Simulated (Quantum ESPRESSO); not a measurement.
# AlN (6H polytype, cell built by hand): band edges, effective masses and transport, part 5 of 6

How do electrons and holes move in AlN (6H polytype, cell built by hand)? Find the band edges, their curvature and the transport coefficients against doping.

Quantum ESPRESSO 7.5; DFT PBEsol, scalar-relativistic, plane waves, GBRV ultrasoft pseudopotentials.

So far, gap on the ground-state mesh (eV): step 2 (a first look on a coarse mesh) 3.67; step 3 (relaxing the structure) 3.80. The relaxed cell has a = 3.102, c = 15.116 Å (conventional setting).

## 6. Bands along a path

The levels are followed along a path through the zone.

A path through the symmetry points, for the eye.

File bands.in:

```
 &control
  verbosity = 'high'
    calculation='bands',
    prefix='x',
    outdir='./tmp',
    pseudo_dir='./pseudo',
 /
 &system
  nbnd = 42
    ibrav=0,
    nat=12,
    ntyp=2,
    ecutwfc=45.0,
    ecutrho=270.0,
    occupations='fixed',
 /
 &electrons
  diago_full_acc = .true.
  diago_thr_init = 1.0d-9
    conv_thr=1.0d-12,
    mixing_beta=0.7,
    electron_maxstep=100,
 /
ATOMIC_SPECIES
 Al     26.9815  Al.upf
 N      14.0070  N.upf
CELL_PARAMETERS angstrom
     3.101973271    0.000000000    0.000000000
    -1.550986636    2.686387654    0.000000000
     0.000000000    0.000000000   15.116154036
ATOMIC_POSITIONS crystal
 Al     0.000000000   0.000000000   0.000127039
 Al     0.333333333   0.666666667   0.165897455
 Al     0.666666667   0.333333333   0.333041450
 Al     0.000000000   0.000000000   0.500127039
 Al     0.666666667   0.333333333   0.665897455
 Al     0.333333333   0.666666667   0.833041450
 N      0.000000000   0.000000000   0.125305106
 N      0.333333333   0.666666667   0.291759896
 N      0.666666667   0.333333333   0.458869054
 N      0.000000000   0.000000000   0.625305106
 N      0.666666667   0.333333333   0.791759896
 N      0.333333333   0.666666667   0.958869054
K_POINTS crystal
 75
   0.000000000  0.000000000  0.000000000 1
   0.062500000  0.000000000  0.000000000 1
   0.125000000  0.000000000  0.000000000 1
   0.187500000  0.000000000  0.000000000 1
   0.250000000  0.000000000  0.000000000 1
   0.312500000  0.000000000  0.000000000 1
   0.375000000  0.000000000  0.000000000 1
   0.437500000  0.000000000  0.000000000 1
      [... 67 more points cut here ...]
```

Command:

```console
$ OMP_NUM_THREADS=1 mpirun -n 4 pw.x -nk 4 -in bands.in > bands.out
```

The program printed:

```text
[banner, memory and clock lines left out]
Program PWSCF v.7.5

     Atomic positions and unit cell read from directory:
     ./tmp/x.save/

     Message from routine setup:
     using ibrav=0 with symmetry is DISCOURAGED, use correct ibrav instead

     G-vector sticks info

     bravais-lattice index     =            0
     lattice parameter (alat)  =       5.8619  a.u.
     unit-cell volume          =     850.0503 (a.u.)^3
     number of atoms/cell      =           12
     number of atomic types    =            2
     number of electrons       =        48.00
     number of Kohn-Sham states=           42
     kinetic-energy cutoff     =      45.0000  Ry
     charge density cutoff     =     270.0000  Ry
     Exchange-correlation= SLA  PW   PSX  PSC
                           (   1   4  10   8   0   0   0)

     celldm(1)=   5.861880  celldm(2)=   0.000000  celldm(3)=   0.000000
     celldm(4)=   0.000000  celldm(5)=   0.000000  celldm(6)=   0.000000

     crystal axes: (cart. coord. in units of alat)
               a(1) = (   1.000000   0.000000   0.000000 )
               a(2) = (  -0.500000   0.866025   0.000000 )
               a(3) = (   0.000000   0.000000   4.873077 )

     reciprocal axes: (cart. coord. in units 2 pi/alat)
               b(1) = (  1.000000  0.577350 -0.000000 )
               b(2) = (  0.000000  1.154701  0.000000 )
               b(3) = (  0.000000 -0.000000  0.205209 )

     PseudoPot. # 1 for Al read from file:
     ./pseudo/Al.upf
     Pseudo is Ultrasoft + core correction, Zval =  3.0
     Using radial grid of  893 points,  3 beta functions with:
                l(1) =   0
                l(2) =   1
                l(3) =   2
     Q(r) pseudized with  8 coefficients,  rinner =    0.900   0.900   0.900
                                                       0.900   0.900

     PseudoPot. # 2 for N  read from file:
     ./pseudo/N.upf
     Pseudo is Ultrasoft + core correction, Zval =  5.0
     Using radial grid of  729 points,  4 beta functions with:
                l(1) =   0
                l(2) =   0
                l(3) =   1
                l(4) =   1
     Q(r) pseudized with  8 coefficients,  rinner =    0.900   0.900   0.900

     atomic species   valence    mass     pseudopotential
     Al                3.00    26.98150     Al( 1.00)
     N                 5.00    14.00700     N ( 1.00)

     12 Sym. Ops. (no inversion) found ( 6 have fractional translation)

   Cartesian axes

     site n.     atom                  positions (alat units)
         1        Al     tau(   1) = (   0.0000000   0.0000000   0.0006191  )
         2        Al     tau(   2) = (  -0.0000000   0.5773503   0.8084310  )
         3        Al     tau(   3) = (   0.5000000   0.2886751   1.6229366  )
         4        Al     tau(   4) = (   0.0000000   0.0000000   2.4371575  )
         5        Al     tau(   5) = (   0.5000000   0.2886751   3.2449695  )
         6        Al     tau(   6) = (  -0.0000000   0.5773503   4.0594750  )
         7        N      tau(   7) = (   0.0000000   0.0000000   0.6106214  )
         8        N      tau(   8) = (  -0.0000000   0.5773503   1.4217684  )
         9        N      tau(   9) = (   0.5000000   0.2886751   2.2361041  )
        10        N      tau(  10) = (   0.0000000   0.0000000   3.0471598  )
        11        N      tau(  11) = (   0.5000000   0.2886751   3.8583068  )
        12        N      tau(  12) = (  -0.0000000   0.5773503   4.6726426  )

   Crystallographic axes

     site n.     atom                  positions (cryst. coord.)
         1        Al     tau(   1) = (  0.0000000  0.0000000  0.0001270  )
         2        Al     tau(   2) = (  0.3333333  0.6666667  0.1658975  )
         3        Al     tau(   3) = (  0.6666667  0.3333333  0.3330415  )
         4        Al     tau(   4) = (  0.0000000  0.0000000  0.5001270  )
         5        Al     tau(   5) = (  0.6666667  0.3333333  0.6658975  )
         6        Al     tau(   6) = (  0.3333333  0.6666667  0.8330415  )
         7        N      tau(   7) = (  0.0000000  0.0000000  0.1253051  )
         8        N      tau(   8) = (  0.3333333  0.6666667  0.2917599  )
         9        N      tau(   9) = (  0.6666667  0.3333333  0.4588691  )
        10        N      tau(  10) = (  0.0000000  0.0000000  0.6253051  )
        11        N      tau(  11) = (  0.6666667  0.3333333  0.7917599  )
        12        N      tau(  12) = (  0.3333333  0.6666667  0.9588691  )

     number of k points=    75
                       cart. coord. in units 2pi/alat
        k(    1) = (   0.0000000   0.0000000   0.0000000), wk =   0.0266667
        k(    2) = (   0.0625000   0.0360844   0.0000000), wk =   0.0266667
        k(    3) = (   0.1250000   0.0721688   0.0000000), wk =   0.0266667
        k(    4) = (   0.1875000   0.1082532   0.0000000), wk =   0.0266667
        k(    5) = (   0.2500000   0.1443376   0.0000000), wk =   0.0266667
        k(    6) = (   0.3125000   0.1804220   0.0000000), wk =   0.0266667
        [...]

                       cryst. coord.
        k(    1) = (   0.0000000   0.0000000   0.0000000), wk =   0.0266667
        k(    2) = (   0.0625000   0.0000000   0.0000000), wk =   0.0266667
        k(    3) = (   0.1250000   0.0000000   0.0000000), wk =   0.0266667
        k(    4) = (   0.1875000   0.0000000   0.0000000), wk =   0.0266667
        k(    5) = (   0.2500000   0.0000000   0.0000000), wk =   0.0266667
        k(    6) = (   0.3125000  -0.0000000   0.0000000), wk =   0.0266667
        [...]

     Dense  grid:    63845 G-vectors     FFT dimensions: (  32,  32, 150)

     Smooth grid:    34693 G-vectors     FFT dimensions: (  25,  25, 128)

     Dynamical RAM for                 wfc:       2.78 MB

     Dynamical RAM for     wfc (w. buffer):       2.78 MB

     Dynamical RAM for           str. fact:       1.95 MB

     Dynamical RAM for           local pot:       0.00 MB

     Dynamical RAM for          nlocal pot:       6.74 MB

     Dynamical RAM for                qrad:       1.26 MB

     Dynamical RAM for          rho,v,vnew:       6.44 MB

     Dynamical RAM for           G-vectors:       3.92 MB

     Dynamical RAM for          h,s,v(r/c):       0.32 MB

     Dynamical RAM for          <psi|beta>:       0.07 MB

     Dynamical RAM for                 psi:       5.55 MB

     Dynamical RAM for                hpsi:       5.55 MB

     Dynamical RAM for                spsi:       5.55 MB

     Dynamical RAM for      wfcinit/wfcrot:       5.59 MB

     Dynamical RAM for           addusdens:      16.80 MB

     The potential is recalculated from file :
     ./tmp/x.save/charge-density

     Starting wfcs are   48 randomized atomic wfcs

     Band Structure Calculation
     Davidson diagonalization with overlap

     Computing kpt #:     1  of    19 on this pool

     Computing kpt #:     2  of    19 on this pool

     Computing kpt #:     3  of    19 on this pool

     Computing kpt #:     4  of    19 on this pool

     Computing kpt #:     5  of    19 on this pool

     Computing kpt #:     6  of    19 on this pool

     Computing kpt #:     7  of    19 on this pool

     Computing kpt #:     8  of    19 on this pool

     Computing kpt #:     9  of    19 on this pool

     Computing kpt #:    10  of    19 on this pool

     Computing kpt #:    11  of    19 on this pool

     Computing kpt #:    12  of    19 on this pool

     Computing kpt #:    13  of    19 on this pool

     Computing kpt #:    14  of    19 on this pool

     Computing kpt #:    15  of    19 on this pool

     Computing kpt #:    16  of    19 on this pool

     Computing kpt #:    17  of    19 on this pool

     Computing kpt #:    18  of    19 on this pool

     Computing kpt #:    19  of    19 on this pool

     ethr =  1.00E-09,  avg # of iterations = 38.2

     End of band structure calculation

          k = 0.0000 0.0000 0.0000 (  4345 PWs)   bands (ev):

    -8.1945  -7.8206  -7.7537  -6.7880  -6.7530  -6.0760   0.8572   2.1683
     2.2392   4.9210   4.9870   6.2260   6.2260   6.3156   6.3156   6.4023
     6.4023   6.6254   6.6254   6.6504   6.6504   6.7857   6.7857   6.8436
    10.8879  12.2511  12.3875  13.4931  13.7497  13.7880  16.6702  16.7468
    17.1686  17.7553  17.7553  17.9338  18.1067  18.1067  18.2740  18.3195
    18.3195  18.7899

          k = 0.0625 0.0361 0.0000 (  4339 PWs)   bands (ev):

    -8.1432  -7.7720  -7.7050  -6.7484  -6.7132  -6.0455   0.9182   2.2001
     2.2715   4.8579   4.9246   5.9848   6.1124   6.1498   6.1976   6.2591
     6.3399   6.4643   6.4983   6.5805   6.6008   6.6275   6.7810   6.8246
    11.1483  12.3971  12.5268  13.6483  13.9100  14.0005  16.2371  16.2706
    16.9812  17.7220  17.8891  17.9717  18.0252  18.2337  18.3323  18.4080
    18.4514  18.6678

          k = 0.1250 0.0722 0.0000 (  4329 PWs)   bands (ev):

    -7.9915  -7.6290  -7.5616  -6.6334  -6.5976  -5.9582   1.0995   2.2840
     2.3570   4.5998   4.6705   5.3785   5.6213   5.7052   5.8299   5.9600
     6.1079   6.1798   6.2100   6.3045   6.5223   6.5523   6.7497   6.7689
    11.7493  12.7122  12.8262  13.8756  14.1848  14.5194  15.4762  15.6852
    16.5899  17.2118  17.7640  18.0672  18.1679  18.2633  18.3125  18.5812
    18.6283  18.6957

          k = 0.1875 0.1083 0.0000 (  4335 PWs)   bands (ev):

    -7.7470  -7.4000  -7.3319  -6.4541  -6.4175  -5.8270   1.3952   2.3746
     2.4506   4.0430   4.1265   4.5915   4.9949   5.0896   5.1795   5.7172
     5.9027   5.9680   5.9824   6.0792   6.3965   6.4292   6.6737   6.6774
    12.4245  12.8840  12.9782  13.6366  13.9908  14.8604  15.2409  15.6726
    16.3676  16.9566  17.4365  17.7063  17.8727  18.1210  18.3185  18.6472
    18.7680  18.9993

     [... levels at further points cut ...]
          k = 0.3333 0.5774 0.0000 (  4314 PWs)   bands (ev):

    -5.6629  -5.6629  -5.5886  -5.5878  -5.5613  -5.5613   2.0659   2.0675
     2.0675   2.3998   2.5985   2.5985   2.7779   2.7779   3.0479   3.8050
     3.9203   3.9203   4.9426   4.9426   5.1218   5.6855   5.7977   5.7977
    12.4482  12.4482  12.7014  13.1404  14.2515  14.2515  15.3374  15.3374
    16.7279  16.7647  16.8838  16.8838  18.4188  18.4188  18.6177  18.8555
    18.8555  19.1030

     XML data file, pseudopotentials, collected wavefunctions
```

Elapsed: 44 s, on 4 MPI ranks of Arm Neoverse V1, shared host; peak memory 0.08 GiB.

The electronic bands at the labelled points (eV, zero at the Fermi or highest occupied level of the dense run; v1 is the highest filled band, c1 the lowest empty one):

```tsv
point	v4	v3	v2	v1	c1	c2	c3	c4
Γ	-0.19	-0.06	-0.06	0.00	4.04	5.41	5.54	6.65
halfway	-0.60	-0.56	-0.30	-0.27	5.63	5.76	6.18	6.45
M	-0.98	-0.94	-0.81	-0.56	3.68	4.13	5.44	5.60
halfway	-1.37	-1.15	-1.02	-0.86	4.53	5.06	5.91	6.53
K	-1.72	-1.16	-1.05	-1.05	5.61	5.61	5.86	6.30
halfway	-0.97	-0.91	-0.62	-0.31	6.20	6.26	6.39	6.66
Γ	-0.19	-0.06	-0.06	0.00	4.04	5.41	5.54	6.65
halfway	-0.14	-0.14	-0.07	-0.07	4.18	4.99	5.92	6.55
A	-0.10	-0.10	-0.10	-0.10	4.54	4.54	6.29	6.29
halfway	-0.49	-0.49	-0.35	-0.35	5.73	5.73	6.19	6.19
L	-0.91	-0.91	-0.67	-0.67	3.85	3.85	5.62	5.62
halfway	-1.44	-1.44	-0.83	-0.83	4.76	4.76	6.21	6.21
H	-1.41	-1.41	-1.14	-1.14	5.64	5.64	6.07	6.07
halfway	-1.07	-1.07	-0.40	-0.40	6.21	6.21	6.55	6.55
A	-0.10	-0.10	-0.10	-0.10	4.54	4.54	6.29	6.29
jump to L	-0.91	-0.91	-0.67	-0.67	3.85	3.85	5.62	5.62
halfway	-1.10	-0.82	-0.80	-0.59	3.72	4.04	5.51	5.62
M	-0.98	-0.94	-0.81	-0.56	3.68	4.13	5.44	5.60
jump to H	-1.41	-1.41	-1.14	-1.14	5.64	5.64	6.07	6.07
halfway	-1.62	-1.23	-1.09	-1.09	5.62	5.62	5.92	6.23
K	-1.72	-1.16	-1.05	-1.05	5.61	5.61	5.86	6.30
```

The path shows an indirect gap of 3.68 eV (valence top at Γ, conduction bottom at M). The least direct gap is 4.04 eV.

[end of part 5 of 6]

[Launcher and loader lines and one remark on files are left out of these logs.]

[Logs are printed without paths, hosts, clocks, repeated set-up lines and the standing remarks that a program may print on its own settings, such as how far it seeks lower states.]

[Hosts, paths, dates, database ids (printed as entryN), source tags and the programs' standing remarks are cut or masked in the printed files.]
